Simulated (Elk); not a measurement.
**Magnetic state of VBrO from several starts**

Does VBrO prefer parallel or opposed moments, or none?

Method: PBEsol; all-electron APW+lo, Dirac cores, scalar-relativistic bands, in Elk 11.2.3 (patched build).

## (1) The starting structure

It takes space group Pmmn (No. 59, orthorhombic). Conventional cell: a = 3.380 Å, b = 3.775 Å, c = 8.425 Å, α = 90.00°, β = 90.00°, γ = 90.00°. Nearest to V lie 4 O at 1.97 to 2.07 Å and 2 Br at 2.53 Å. Nearest to Br lie 2 V at 2.53 Å. Nearest to O lie 4 V at 1.97 to 2.07 Å. Farther neighbours and most contacts between anions are not listed.

## (2) Order 1, typed as ferro ++

The parallel start comes first: it fits the smallest cell, keeps the most symmetry and shows whether parallel moments form.

The last three numbers of an atom's line are a seed field in its sphere. It points against the wanted moment and shrinks by the factor reducebf each loop.

elk.in

```
tasks
  0

xctype
  22

rgkmax
  7.0

nempty
  8

swidth
  0.002

reducebf
  0.6

epsengy
  1e-05

maxscl
  100

lmaxi
  2

spinpol
  .true.

sppath
  './'

avec
  6.38727430124 0.00000000000 0.00000000000
  0.00000000000 7.13371612046 0.00000000000
  0.00000000000 0.00000000000 15.92094259997

atoms
  3
  'V.in'
  2
  0.5000000000 0.5000000000 0.1040000000   0.000000 0.000000 -0.150000
  0.0000000000 0.0000000000 0.8960000000   0.000000 0.000000 -0.150000
  'Br.in'
  2
  0.0000000000 0.5000000000 0.3280000000   0.000000 0.000000 0.000000
  0.5000000000 0.0000000000 0.6720000000   0.000000 0.000000 0.000000
  'O.in'
  2
  0.0000000000 0.5000000000 0.9630000000   0.000000 0.000000 0.000000
  0.5000000000 0.0000000000 0.0370000000   0.000000 0.000000 0.000000

ngridk
  6 6 6
```

On the command line:

```bash
> OMP_NUM_THREADS=4 elk
```

Numbers of over 12 decimals in the logs are rounded to 6 here.

The log of the run:

```text
Warning(init1): few empty states an atom for a second variation :    8.000000000
 they are its basis, with spin, DFT+U, afieldc (12 by default), in Hartree-Fock and RDMFT; 30 and more for pressures

--- INFO.OUT ---
┌─────────────────────────┐
│ Elk code version 11.2.3 │
└─────────────────────────┘

All units are atomic (Hartree, Bohr, etc.)

┌─────────────────────────────────────────────────┐
│ Ground-state run starting from atomic densities │
└─────────────────────────────────────────────────┘

Lattice vectors :
   6.387274301       0.000000000       0.000000000
   0.000000000       7.133716120       0.000000000
   0.000000000       0.000000000       15.92094260

Reciprocal lattice vectors :
  0.9837036913       0.000000000       0.000000000
   0.000000000      0.8807731063       0.000000000
   0.000000000       0.000000000      0.3946490773

Unit cell volume      :    725.4377758
Brillouin zone volume :   0.3419317572

Muffin-tin inner radius fraction :   0.1000000000E-01

Nuclei treated as point charges

Species : 1 (V)
 parameters loaded from : V.in
 name : vanadium
 nuclear charge    :   -23.00000000
 electronic charge :    23.00000000
 atomic mass :    92860.67382
 muffin-tin radius :    2.098826679
 number of radial points in muffin-tin :    993
 inner part over the whole radius :   0.9851682762E-02
 number on inner part of muffin-tin    :    696
 approximate nuclear radius :   0.6897515165E-04
 number of mesh points to nuclear radius :    329
 atomic positions (lattice), magnetic fields (Cartesian) :
  1 :   0.25000000  0.25000000  0.10400000    0.00000000  0.00000000 -0.15000000
  2 :  -0.25000000 -0.25000000 -0.10400000    0.00000000  0.00000000 -0.15000000

Species : 2 (Br)
 parameters loaded from : Br.in
 name : bromine
 nuclear charge    :   -35.00000000
 electronic charge :    35.00000000
 atomic mass :    145656.0816
 muffin-tin radius :    2.400000000
 number of radial points in muffin-tin :    993
 inner part over the whole radius :   0.9934012010E-02
 number on inner part of muffin-tin    :    703
 approximate nuclear radius :   0.7858070945E-04
 number of mesh points to nuclear radius :    344
 atomic positions (lattice), magnetic fields (Cartesian) :
  1 :  -0.25000000  0.25000000  0.32800000    0.00000000  0.00000000  0.00000000
  2 :   0.25000000 -0.25000000 -0.32800000    0.00000000  0.00000000  0.00000000

Species : 3 (O)
 parameters loaded from : O.in
 name : oxygen
 nuclear charge    :   -8.000000000
 electronic charge :    8.000000000
 atomic mass :    29165.12205
 muffin-tin radius :    1.574120009
 number of radial points in muffin-tin :    593
 inner part over the whole radius :   0.9884286965E-02
 number on inner part of muffin-tin    :    406
 approximate nuclear radius :   0.5115538663E-04
 number of mesh points to nuclear radius :    174
 atomic positions (lattice), magnetic fields (Cartesian) :
  1 :  -0.25000000  0.25000000 -0.03700000    0.00000000  0.00000000  0.00000000
  2 :   0.25000000 -0.25000000  0.03700000    0.00000000  0.00000000  0.00000000

Total number of atoms per unit cell :    6
Total muffin-tin volume :    225.9427143
 ratio of muffin-tin to unit cell volume :   0.3114570565

Spin treatment :
 spin-polarised
 global magnetic field (Cartesian) :    0.000000000       0.000000000       0.000000000
 collinear magnetisation in z-direction

Number of Bravais lattice symmetries :    8
Number of crystal symmetries         :    8
Crystal has inversion symmetry
Real symmetric eigensolver will be used

k-point grid :      6     6     6
k-point offset :    0.000000000       0.000000000       0.000000000
k-point set is reduced with full crystal symmetry group
Total number of k-points :       64

Muffin-tin radius times maximum |G+k| :    7.000000000
 using average radius
Maximum |G+k| for APW functions       :    3.457958892
Maximum (1/2)|G+k|²                   :    5.978739849
Maximum |G| for potential and density :    12.00000000
Constant for pseudocharge density :    7
 order of it for each species :   14  14  14
 order of it for pair densities of each species (exact exchange by exxq0 0: 14) :   10  14   4
Radial integration step length :    1

G-vector grid sizes :     25    28    63
Number of G-vectors :    21203

Maximum angular momentum used for
 APW functions            :    8
 outer part of muffin-tin :    6
 inner part of muffin-tin :    2

Total nuclear charge    :   -132.0000000
Total core charge       :    60.00000000
Total valence charge    :    72.00000000
Total excess charge     :    0.000000000
Total electronic charge :    132.0000000

Effective Wigner radius, rₛ :    1.094743921

Number of empty states         :     48
Total number of valence states :    170
Total number of core states    :     60

Third-order local-orbitals added for an l without core states : T
Total number of local-orbitals :     92

Exchange-correlation functional :     22     0     0
 PBEsol, Phys. Rev. Lett. 100, 136406 (2008)
 gradient requirement :    1
 generalised gradient approximation (GGA)

Smearing type :    3
 Fermi-Dirac
Smearing width :   0.2000000000E-02
Effective electronic temperature (K) :    631.5500496

Mixing type :    3
 Broyden mixing, J. Phys. A: Math. Gen. 17, L317 (1984)

Kohn-Sham potential initialised from atomic data

┌──────────────────────────────┐
│ Self-consistent loop started │
└──────────────────────────────┘

┌─────────────────┐
│ Loop number : 1 │
└─────────────────┘

Energies :
 Fermi                       :     0.69074103596102E-01
 sum of occupied eigenvalues :     -4227.2570504723
 electron kinetic            :      7404.5400004709
 core electron kinetic       :      6732.4991280133
 Coulomb                     :     -14376.105395328
 Coulomb potential           :     -11245.287748213
 nuclear-nuclear             :     -893.22478721110
 electron-nuclear            :     -15739.558910290
 Hartree                     :      2256.6783021731
 Madelung                    :     -8753.4615212215
 xc potential                :     -386.36005307857
 xc effective B-field        :    -0.149576
 external B-field            :      0.000000
 exchange                    :     -279.80208330034
 correlation                 :     -6.889112
 electron entropic           :    -0.20247158977151E-02
 total energy                :     -7258.2586147881
 (external B-field energy excluded from total)

Density of states at Fermi energy :    153.5076170
 (states/Hartree/unit cell)

Estimated indirect band gap :   0.5870295297E-03
 from k-point 25 to k-point 9
Estimated direct band gap   :   0.6788260670E-03
 at k-point 25

Charges :
 core                        :    60.00000000
 valence                     :    72.00000000
[...]
│ Loop number : 2 │
└─────────────────┘

Energies :
 Fermi                       :     0.70551181675863E-01
 sum of occupied eigenvalues :     -4227.1456105939
 electron kinetic            :      7402.7527058406
 core electron kinetic       :      6731.2643667648
 Coulomb                     :     -14376.153366882
 Coulomb potential           :     -11245.380448976
 nuclear-nuclear             :     -893.22478721110
 electron-nuclear            :     -15739.559069149
 Hartree                     :      2256.6304894779
 Madelung                    :     -8753.4631423943
 xc potential                :     -384.37510389192
 xc effective B-field        :    -0.149380
 external B-field            :      0.000000
 exchange                    :     -279.79145168935
 correlation                 :     -6.889103
 electron entropic           :    -0.20340891769991E-02
 total energy                :     -7260.0832493245
 (external B-field energy excluded from total)

Density of states at Fermi energy :    154.2299188
 (states/Hartree/unit cell)

Estimated indirect band gap :   0.6078079668E-03
 from k-point 58 to k-point 9
Estimated direct band gap   :   0.9183338209E-03
 at k-point 25

Charges :
 core                        :    60.00000000
 valence                     :    72.00000000
 interstitial                :    8.882283678
 muffin-tins (core leakage)
  species : 1 (V)
   atom 1                    :    20.63353615     ( -0.2105117360E-06)
   atom 2                    :    20.63353615     ( -0.2105117360E-06)
  species : 2 (Br)
   atom 1                    :    33.32279332     (  0.2338347631E-04)
   atom 2                    :    33.32279332     (  0.2338347631E-04)
  species : 3 (O)
   atom 1                    :    7.602528688     ( -0.1139104251E-06)
   atom 2                    :    7.602528688     ( -0.1139104251E-06)
 total in muffin-tins        :    123.1177163
 total calculated charge     :    131.9997253
 total charge                :    132.0000000
 error                       :   0.2747213103E-03

Moments :
 interstitial                :   0.5867535818
 muffin-tins
  species : 1 (V)
   atom 1                    :    1.723926279
   atom 2                    :    1.723926279
  species : 2 (Br)
   atom 1                    :  -0.4267513082E-01
   atom 2                    :  -0.4267513082E-01
  species : 3 (O)
   atom 1                    :   0.2523382511E-01
   atom 2                    :   0.2523382511E-01
 total in muffin-tins        :    3.412969946
 total moment                :    3.999723528

RMS change in Kohn-Sham potential (target) :    3.696916949     (  0.1000000000E-05)
Absolute change in total energy (target)   :    1.824634536     (  0.1000000000E-04)

[... loops 3 to 19 left out ...]

┌──────────────────┐
│ Loop number : 20 │
└──────────────────┘

Energies :
 Fermi                       :     0.181316
 sum of occupied eigenvalues :     -4212.6127470190
 electron kinetic            :      7407.2897991028
 core electron kinetic       :      6732.4517798459
 Coulomb                     :     -14377.479371173
 Coulomb potential           :     -11244.384888970
 nuclear-nuclear             :     -893.22478721110
 electron-nuclear            :     -15743.117510026
 Hartree                     :      2258.8629260646
 Madelung                    :     -8755.2869266878
 xc potential                :     -375.36279888117
 xc effective B-field        :    -0.154858
 external B-field            :      0.000000
 exchange                    :     -279.62792404373
 correlation                 :     -6.894713
 electron entropic           :    -0.21024087044538E-02
 total energy                :     -7256.7143117383
 (external B-field energy excluded from total)

Density of states at Fermi energy :    164.3959458
 (states/Hartree/unit cell)

Estimated indirect band gap :   0.5237496409E-03
 from k-point 9 to k-point 46
Estimated direct band gap   :   0.2957766878E-02
 at k-point 43

Charges :
 core                        :    60.00000000
 valence                     :    72.00000000
 interstitial                :    9.091725457
 muffin-tins (core leakage)
  species : 1 (V)
   atom 1                    :    20.85352762     ( -0.2106242896E-06)
   atom 2                    :    20.85352762     ( -0.2106242896E-06)
  species : 2 (Br)
   atom 1                    :    33.51599148     (  0.2319329891E-04)
   atom 2                    :    33.51599148     (  0.2319329891E-04)
  species : 3 (O)
   atom 1                    :    7.084618164     ( -0.1111559480E-06)
   atom 2                    :    7.084618164     ( -0.1111559480E-06)
 total in muffin-tins        :    122.9082745
 total calculated charge     :    131.9997567
 total charge                :    132.0000000
 error                       :   0.2432979194E-03

Moments :
 interstitial                :   0.5923283891
 muffin-tins
  species : 1 (V)
   atom 1                    :    1.750963626
   atom 2                    :    1.750963626
  species : 2 (Br)
   atom 1                    :  -0.1879292244E-01
   atom 2                    :  -0.1879292244E-01
  species : 3 (O)
   atom 1                    :  -0.2834565483E-01
   atom 2                    :  -0.2834565483E-01
 total in muffin-tins        :    3.407650098
 total moment                :    3.999978487

RMS change in Kohn-Sham potential (target) :   0.4191226819E-06 (  0.1000000000E-05)
Absolute change in total energy (target)   :   0.5416655767E-05 (  0.1000000000E-04)

Convergence targets achieved

┌──────────────────┐
│ Loop number : 21 │
└──────────────────┘

Energies :
 Fermi                       :     0.181316
 sum of occupied eigenvalues :     -4212.6127476499
 electron kinetic            :      7407.2897950507
 core electron kinetic       :      6732.4517791252
 Coulomb                     :     -14377.479367895
 Coulomb potential           :     -11244.384889637
 nuclear-nuclear             :     -893.22478721110
 electron-nuclear            :     -15743.117502788
 Hartree                     :      2258.8629221041
 Madelung                    :     -8755.2869230763
 xc potential                :     -375.36279494444
 xc effective B-field        :    -0.154858
 external B-field            :      0.000000
 exchange                    :     -279.62792399784
 correlation                 :     -6.894713
 electron entropic           :    -0.21024076911613E-02
 total energy                :     -7256.7143124591
 (external B-field energy excluded from total)

Density of states at Fermi energy :    164.3959675
 (states/Hartree/unit cell)

Estimated indirect band gap :   0.5236231024E-03
 from k-point 9 to k-point 46
Estimated direct band gap   :   0.2957713379E-02
 at k-point 43

Charges :
 core                        :    60.00000000
 valence                     :    72.00000000
 interstitial                :    9.091725351
 muffin-tins (core leakage)
  species : 1 (V)
   atom 1                    :    20.85352738     ( -0.2106238313E-06)
   atom 2                    :    20.85352738     ( -0.2106238313E-06)
  species : 2 (Br)
   atom 1                    :    33.51599141     (  0.2319329790E-04)
   atom 2                    :    33.51599141     (  0.2319329790E-04)
  species : 3 (O)
   atom 1                    :    7.084618534     ( -0.1111556687E-06)
   atom 2                    :    7.084618534     ( -0.1111556687E-06)
 total in muffin-tins        :    122.9082746
 total calculated charge     :    131.9997567
 total charge                :    132.0000000
 error                       :   0.2432983114E-03

Moments :
 interstitial                :   0.5923289916
 muffin-tins
  species : 1 (V)
   atom 1                    :    1.750963031
   atom 2                    :    1.750963031
  species : 2 (Br)
   atom 1                    :  -0.1879293953E-01
   atom 2                    :  -0.1879293953E-01
  species : 3 (O)
   atom 1                    :  -0.2834534366E-01
   atom 2                    :  -0.2834534366E-01
 total in muffin-tins        :    3.407649495
 total moment                :    3.999978487

┌──────────────────────────────┐
│ Self-consistent loop stopped │
└──────────────────────────────┘

Wrote STATE.OUT
```

Run time: 7 min. Hardware: 4 threads of Arm Neoverse V1, shared host; peak memory 0.55 GiB; 28 min of CPU time.

Spin moment in the muffin-tin sphere by atom:

```
atom  spin moment in the muffin-tin sphere (μB)
  V1                                       1.75
  V2                                       1.75
 Br3                                      -0.02
 Br4                                      -0.02
  O5                                      -0.03
  O6                                      -0.03
```

Numbers from this step:

* density of states at the Fermi level: 6.041 states/eV/cell
* moment between the spheres: 0.5923 μB
* magnetization: 4.000 μB
* final state: ferromagnetic

After 21 cycles the largest moment stands at 1.75 μB.

[end of part 1 of 3]

[Logs and program files are shortened in this print: banners, set-up blocks, solver, clock and traceback lines can be left out without a mark of their own.]

[Logs are printed without paths, hosts, clocks, repeated set-up lines and the standing remarks that a program may print on its own settings, such as how far it seeks lower states.]

[Hosts, paths, dates, database ids (printed as entryN), source tags and the programs' standing remarks are cut or masked in the printed files.]

[Where a cell is said to come from a database of computed structures, the database is the Materials Project.]
